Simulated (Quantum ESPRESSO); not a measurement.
# Band extrema and thermoelectric coefficients of SiC (2H polytype, cell built by hand), part 2 of 6

How do electrons and holes move in SiC (2H polytype, cell built by hand)? Find the band edges, their curvature and the transport coefficients against doping.

Quantum ESPRESSO 7.5; DFT PBEsol, scalar-relativistic, plane waves, GBRV ultrasoft pseudopotentials.

So far, gap on the ground-state mesh (eV): step 2 (a first look on a coarse mesh) 2.11.

### Step 3. Relaxing the structure

Gaps and masses hang on the geometry, which is therefore relaxed at this level first.

Input file relax.in:

```
 &control
    calculation='vc-relax',
    prefix='x',
    outdir='./tmp',
    pseudo_dir='./pseudo',
    tprnfor=.true.,
    tstress=.true.,
    forc_conv_thr=2.0d-05,
    etot_conv_thr=1.0d-07,
    nstep=40,
 /
 &system
    ibrav=0,
    nat=4,
    ntyp=2,
    ecutwfc=45.0,
    ecutrho=270.0,
    occupations='fixed',
    nbnd=10,
 /
 &electrons
    conv_thr=1.0d-11,
    mixing_beta=0.7,
    electron_maxstep=100,
 /
 &ions
 /
 &cell
    press_conv_thr=0.1,
 /
ATOMIC_SPECIES
 Si     28.0850  Si.upf
 C      12.0110  C.upf
CELL_PARAMETERS angstrom
     3.081000000    0.000000000    0.000000000
    -1.540500000    2.668224000    0.000000000
     0.000000000    0.000000000    5.031252000
ATOMIC_POSITIONS crystal
 Si     0.333333000   0.666667000   0.000000000
 Si     0.666667000   0.333333000   0.500000000
 C      0.333333000   0.666667000   0.375000000
 C      0.666667000   0.333333000   0.875000000
K_POINTS automatic
 9 9 6 0 0 0
```

Run with:

```console
$ OMP_NUM_THREADS=1 mpirun -n 4 pw.x -nk 4 -in relax.in > relax.out
```

Output:

```text
[banner, memory and clock lines left out]
Program PWSCF v.7.5

     Message from routine setup:
     using ibrav=0 with symmetry is DISCOURAGED, use correct ibrav instead

     G-vector sticks info

     bravais-lattice index     =            0
     lattice parameter (alat)  =       5.8222  a.u.
     unit-cell volume          =     279.1172 (a.u.)^3
     number of atoms/cell      =            4
     number of atomic types    =            2
     number of electrons       =        16.00
     number of Kohn-Sham states=           10
     kinetic-energy cutoff     =      45.0000  Ry
     charge density cutoff     =     270.0000  Ry
     scf convergence threshold =      1.0E-11
     mixing beta               =       0.7000
     number of iterations used =            8  plain     mixing
     energy convergence thresh.=      1.0E-07
     force convergence thresh. =      2.0E-05
     press convergence thresh. =      1.0E-01
     Exchange-correlation= SLA  PW   PSX  PSC
                           (   1   4  10   8   0   0   0)
     nstep                     =           40

     celldm(1)=   5.822246  celldm(2)=   0.000000  celldm(3)=   0.000000
     celldm(4)=   0.000000  celldm(5)=   0.000000  celldm(6)=   0.000000

     crystal axes: (cart. coord. in units of alat)
               a(1) = (   1.000000   0.000000   0.000000 )
               a(2) = (  -0.500000   0.866025   0.000000 )
               a(3) = (   0.000000   0.000000   1.632993 )

     reciprocal axes: (cart. coord. in units 2 pi/alat)
               b(1) = (  1.000000  0.577350 -0.000000 )
               b(2) = (  0.000000  1.154701  0.000000 )
               b(3) = (  0.000000 -0.000000  0.612372 )

     PseudoPot. # 1 for Si read from file:
     ./pseudo/Si.upf
     Pseudo is Ultrasoft + core correction, Zval =  4.0
     Using radial grid of  899 points,  6 beta functions with:
                l(1) =   0
                l(2) =   0
                l(3) =   1
                l(4) =   1
                l(5) =   2
                l(6) =   2
     Q(r) pseudized with  8 coefficients,  rinner =    0.900   0.900   0.900
                                                       0.900   0.900

     PseudoPot. # 2 for C  read from file:
     ./pseudo/C.upf
     Pseudo is Ultrasoft + core correction, Zval =  4.0
     Using radial grid of  721 points,  4 beta functions with:
                l(1) =   0
                l(2) =   0
                l(3) =   1
                l(4) =   1
     Q(r) pseudized with  8 coefficients,  rinner =    1.100   1.100   1.100

     atomic species   valence    mass     pseudopotential
     Si                4.00    28.08500     Si( 1.00)
     C                 4.00    12.01100     C ( 1.00)

     12 Sym. Ops. (no inversion) found ( 6 have fractional translation)

   Cartesian axes

     site n.     atom                  positions (alat units)
         1        Si     tau(   1) = (  -0.0000005   0.5773505   0.0000000  )
         2        Si     tau(   2) = (   0.5000005   0.2886748   0.8164966  )
         3        C      tau(   3) = (  -0.0000005   0.5773505   0.6123724  )
         4        C      tau(   4) = (   0.5000005   0.2886748   1.4288690  )

     number of k points=    48
                       cart. coord. in units 2pi/alat
        k(    1) = (   0.0000000   0.0000000   0.0000000), wk =   0.0041152
        k(    2) = (   0.0000000   0.0000000   0.1020621), wk =   0.0082305
        k(    3) = (   0.0000000   0.0000000   0.2041241), wk =   0.0082305
        k(    4) = (   0.0000000   0.0000000  -0.3061862), wk =   0.0041152
        k(    5) = (   0.0000000   0.1283001   0.0000000), wk =   0.0246914
        k(    6) = (   0.0000000   0.1283001   0.1020621), wk =   0.0493827
        k(    7) = (   0.0000000   0.1283001   0.2041241), wk =   0.0493827
        k(    8) = (   0.0000000   0.1283001  -0.3061862), wk =   0.0246914
        k(    9) = (   0.0000000   0.2566001   0.0000000), wk =   0.0246914
        k(   10) = (   0.0000000   0.2566001   0.1020621), wk =   0.0493827
        k(   11) = (   0.0000000   0.2566001   0.2041241), wk =   0.0493827
        k(   12) = (   0.0000000   0.2566001  -0.3061862), wk =   0.0246914
        k(   13) = (   0.0000000   0.3849002   0.0000000), wk =   0.0246914
        k(   14) = (   0.0000000   0.3849002   0.1020621), wk =   0.0493827
        k(   15) = (   0.0000000   0.3849002   0.2041241), wk =   0.0493827
        k(   16) = (   0.0000000   0.3849002  -0.3061862), wk =   0.0246914
[...]
Dense  grid:    20929 G-vectors     FFT dimensions: (  32,  32,  50)

     Smooth grid:    11417 G-vectors     FFT dimensions: (  25,  25,  48)

     Initial potential from superposition of free atoms

     starting charge      15.9986, renormalised to      16.0000
     Starting wfcs are   16 randomized atomic wfcs

     per-process dynamical memory:    25.7 Mb

     Self-consistent Calculation

     iteration #  1     ecut=    45.00 Ry     beta= 0.70
     Davidson diagonalization with overlap
     ethr =  1.00E-02,  avg # of iterations =  2.8

     total energy              =     -41.84797715 Ry
     estimated scf accuracy    <       0.84270748 Ry

     iteration #  2     ecut=    45.00 Ry     beta= 0.70
     Davidson diagonalization with overlap
     ethr =  5.27E-03,  avg # of iterations =  2.1

     total energy              =     -42.10967917 Ry
     estimated scf accuracy    <       0.26724814 Ry

     iteration #  3     ecut=    45.00 Ry     beta= 0.70
     Davidson diagonalization with overlap
     ethr =  1.67E-03,  avg # of iterations =  1.9

     total energy              =     -42.14480389 Ry
     estimated scf accuracy    <       0.00465880 Ry

     iteration #  4     ecut=    45.00 Ry     beta= 0.70
     Davidson diagonalization with overlap
     ethr =  2.91E-05,  avg # of iterations =  5.8

     total energy              =     -42.14652540 Ry
     estimated scf accuracy    <       0.00239876 Ry

     iteration #  5     ecut=    45.00 Ry     beta= 0.70
     Davidson diagonalization with overlap
     ethr =  1.50E-05,  avg # of iterations =  2.1

     total energy              =     -42.14704371 Ry
     estimated scf accuracy    <       0.00001277 Ry

     iteration #  6     ecut=    45.00 Ry     beta= 0.70
     Davidson diagonalization with overlap
     ethr =  7.98E-08,  avg # of iterations =  5.1

     total energy              =     -42.14705351 Ry
     estimated scf accuracy    <       0.00000407 Ry

     iteration #  7     ecut=    45.00 Ry     beta= 0.70
     Davidson diagonalization with overlap
     ethr =  2.54E-08,  avg # of iterations =  2.1

     total energy              =     -42.14705470 Ry
[...]
k(   43) = (   0.2226060   0.5140866   0.2034818), wk =   0.0987654
        k(   44) = (   0.2226060   0.5140866  -0.3052227), wk =   0.0493827
        k(   45) = (   0.3339090   0.5783474  -0.0000000), wk =   0.0082305
        k(   46) = (   0.3339090   0.5783474   0.1017409), wk =   0.0164609
        k(   47) = (   0.3339090   0.5783474   0.2034818), wk =   0.0164609
        k(   48) = (   0.3339090   0.5783474  -0.3052227), wk =   0.0082305

     Dense  grid:    20857 G-vectors     FFT dimensions: (  32,  32,  50)

     Smooth grid:    11417 G-vectors     FFT dimensions: (  25,  25,  48)

     Initial potential from superposition of free atoms

     starting charge      15.9986, renormalised to      16.0000
     Starting wfcs are   16 randomized atomic wfcs

     per-process dynamical memory:    41.6 Mb

     Self-consistent Calculation

[...]
c_bands:  1 eigenvalues not converged
     c_bands:  1 eigenvalues not converged
     c_bands:  1 eigenvalues not converged
[...]
total energy              =     -42.14718450 Ry
[...]
iteration #  7     ecut=    45.00 Ry     beta= 0.70
     Davidson diagonalization with overlap
     ethr =  2.93E-07,  avg # of iterations =  2.0

     total energy              =     -42.14719240 Ry
     estimated scf accuracy    <       0.00000020 Ry

     iteration #  8     ecut=    45.00 Ry     beta= 0.70
     Davidson diagonalization with overlap
     ethr =  1.24E-09,  avg # of iterations =  4.4

     total energy              =     -42.14719268 Ry
     estimated scf accuracy    <       0.00000011 Ry

     iteration #  9     ecut=    45.00 Ry     beta= 0.70
     Davidson diagonalization with overlap
     ethr =  6.69E-10,  avg # of iterations =  2.0

     total energy              =     -42.14719268 Ry
     estimated scf accuracy    <       0.00000001 Ry

     iteration # 10     ecut=    45.00 Ry     beta= 0.70
     Davidson diagonalization with overlap
     ethr =  7.07E-11,  avg # of iterations =  2.8

     total energy              =     -42.14719269 Ry
     estimated scf accuracy    <          2.1E-11 Ry

     iteration # 11     ecut=    45.00 Ry     beta= 0.70
     Davidson diagonalization with overlap
     ethr =  1.32E-13,  avg # of iterations =  6.8

     total energy              =     -42.14719269 Ry
     estimated scf accuracy    <          6.8E-11 Ry

     iteration # 12     ecut=    45.00 Ry     beta= 0.70
     Davidson diagonalization with overlap
     ethr =  1.32E-13,  avg # of iterations =  2.7

     total energy              =     -42.14719269 Ry
     estimated scf accuracy    <          9.7E-12 Ry

     iteration # 13     ecut=    45.00 Ry     beta= 0.70
     Davidson diagonalization with overlap
     ethr =  1.00E-13,  avg # of iterations =  1.2

     total energy              =     -42.14719269 Ry
     estimated scf accuracy    <          2.8E-13 Ry

     iteration # 14     ecut=    45.00 Ry     beta= 0.70
     Davidson diagonalization with overlap
     ethr =  1.00E-13,  avg # of iterations =  1.0

     End of self-consistent calculation

[...]
k =-0.0000-0.0000-0.3052 (  1448 PWs)   bands (ev):

[...]
k =-0.0000 0.1285-0.0000 (  1399 PWs)   bands (ev):

[...]
k =-0.0000 0.1285 0.1017 (  1417 PWs)   bands (ev):

[...]
k =-0.0000 0.1285 0.2035 (  1426 PWs)   bands (ev):

[...]
k =-0.0000 0.1285-0.3052 (  1434 PWs)   bands (ev):

[...]
k =-0.0000 0.2570-0.0000 (  1425 PWs)   bands (ev):

[...]
k =-0.0000 0.2570 0.1017 (  1414 PWs)   bands (ev):

[...]
k =-0.0000 0.2570 0.2035 (  1417 PWs)   bands (ev):

[...]
k =-0.0000 0.2570-0.3052 (  1424 PWs)   bands (ev):

[...]
k =-0.0000 0.3856-0.0000 (  1429 PWs)   bands (ev):

[...]
k =-0.0000 0.3856 0.1017 (  1424 PWs)   bands (ev):

[...]
k =-0.0000 0.3856 0.2035 (  1419 PWs)   bands (ev):

[...]
k =-0.0000 0.3856-0.3052 (  1430 PWs)   bands (ev):

[...]
k =-0.0000 0.5141-0.0000 (  1426 PWs)   bands (ev):

[...]
k =-0.0000 0.5141 0.1017 (  1424 PWs)   bands (ev):

[...]
k =-0.0000 0.5141 0.2035 (  1430 PWs)   bands (ev):

[...]
k =-0.0000 0.5141-0.3052 (  1426 PWs)   bands (ev):

[...]
k = 0.1113 0.5783-0.0000 (  1426 PWs)   bands (ev):

[...]
k = 0.1113 0.5783 0.1017 (  1429 PWs)   bands (ev):

[...]
k = 0.1113 0.5783 0.2035 (  1426 PWs)   bands (ev):

[...]
k = 0.1113 0.5783-0.3052 (  1420 PWs)   bands (ev):

[...]
k = 0.2226 0.3856-0.0000 (  1426 PWs)   bands (ev):

[...]
k = 0.2226 0.3856 0.1017 (  1421 PWs)   bands (ev):

[...]
k = 0.2226 0.3856 0.2035 (  1425 PWs)   bands (ev):

[...]
k = 0.2226 0.3856-0.3052 (  1406 PWs)   bands (ev):

[...]
k = 0.2226 0.5141-0.0000 (  1424 PWs)   bands (ev):

    -2.4372  -0.9274   2.3355   3.3676   4.1131   4.5888   6.3133   6.4287
    12.2528  15.9232

          k = 0.2226 0.5141 0.1017 (  1425 PWs)   bands (ev):

    -2.3295  -0.9678   1.9787   3.1494   3.9036   5.2919   6.0856   6.9167
    12.7328  15.9125

          k = 0.2226 0.5141 0.2035 (  1421 PWs)   bands (ev):

    -2.0233  -1.1739   1.6519   2.4575   4.1072   5.3597   6.6155   7.7160
    13.6265  14.9561

          k = 0.2226 0.5141-0.3052 (  1414 PWs)   bands (ev):

    -1.5855  -1.5855   1.8496   1.8496   4.6518   4.6518   7.6569   7.6569
    14.1428  14.1428

          k = 0.3339 0.5783-0.0000 (  1428 PWs)   bands (ev):

    -1.4905  -1.4904   2.7414   3.2912   3.2913   5.4740   5.4741   5.6881
    11.6816  17.6136

          k = 0.3339 0.5783 0.1017 (  1422 PWs)   bands (ev):

    -1.4239  -1.4238   2.7779   2.7780   2.8697   5.3437   6.1521   6.1521
    12.2726  16.9480

          k = 0.3339 0.5783 0.2035 (  1431 PWs)   bands (ev):

    -1.2721  -1.2720   2.0686   2.0686   3.2473   4.6047   7.2606   7.2607
    13.7133  15.2920

          k = 0.3339 0.5783-0.3052 (  1428 PWs)   bands (ev):

    -1.1834  -1.1834   1.7715   1.7715   3.8482   3.8482   7.8129   7.8129
    14.5539  14.5539

     highest occupied, lowest unoccupied level (ev):     9.5589   11.6816

!    total energy              =     -42.14719269 Ry
     estimated scf accuracy    <          1.8E-14 Ry

     The total energy is the sum of the following terms:
     one-electron contribution =      11.11494350 Ry
     hartree contribution      =       4.65571660 Ry
     xc contribution           =     -16.10411529 Ry
     ewald contribution        =     -41.81373750 Ry

     convergence has been achieved in  14 iterations

     Forces acting on atoms (cartesian axes, Ry/au):

     atom    1 type  1   force =     0.00000000    0.00000000    0.00001858
     atom    2 type  1   force =     0.00000000    0.00000000    0.00001858
     atom    3 type  2   force =    -0.00000000    0.00000000   -0.00001858
     atom    4 type  2   force =     0.00000000    0.00000000   -0.00001858

     Total force =     0.000037     Total SCF correction =     0.000000

     Computing stress (Cartesian axis) and pressure

          total   stress  (Ry/bohr**3)                   (kbar)     P=       -0.00
  -0.00000021  -0.00000000   0.00000000           -0.03       -0.00        0.00
   0.00000000  -0.00000021   0.00000000            0.00       -0.03        0.00
  -0.00000000  -0.00000000   0.00000038           -0.00       -0.00        0.06

     XML data file, charge density, pseudopotentials, collected wavefunctions
```

Run time: 24 s. Hardware: 4 MPI ranks of Intel Xeon at 2.70GHz, shared host; peak memory 0.08 GiB.

Step by step:

| step | energy less that of the first step (eV) | largest force (eV/Å) | volume (Å³) |
| --- | --- | --- | --- |
| 1 | 0.0000 | 0.1265 | 41.36 |
| 2 | -0.0018 | 0.0267 | 41.35 |
| 3 | -0.0019 | 0.0026 | 41.35 |
| 4 | -0.0019 | 0.0009 | 41.35 |
| 5 | -0.0019 | 0.0005 | 41.35 |
| 6 | -0.0019 | 0.0005 | 41.35 |

| conventional cell, symmetrised | before | after | change |
| --- | --- | --- | --- |
| a (Å) | 3.081 | 3.076 | -0.2 % |
| b (Å) | 3.081 | 3.076 | -0.2 % |
| c (Å) | 5.031 | 5.047 | +0.3 % |
| volume (Å³/atom) | 10.34 | 10.34 | -0.0 % |

This step gave:

| Item | Value |
| --- | --- |
| free energy | -573.4418 eV |
| energy per atom | -143.3604 eV |
| pressure | 0 GPa |
| gap on the ground-state mesh | 2.123 eV |

The relaxation ends with a largest force of 4.8e-4 eV/Å.

(Continued in part 3 of 6.)

[Launcher and loader lines and one remark on files are left out of these logs.]

[Logs are printed without paths, hosts, clocks, repeated set-up lines and the standing remarks that a program may print on its own settings, such as how far it seeks lower states.]

[Hosts, paths, dates, database ids (printed as entryN), source tags and the programs' standing remarks are cut or masked in the printed files.]
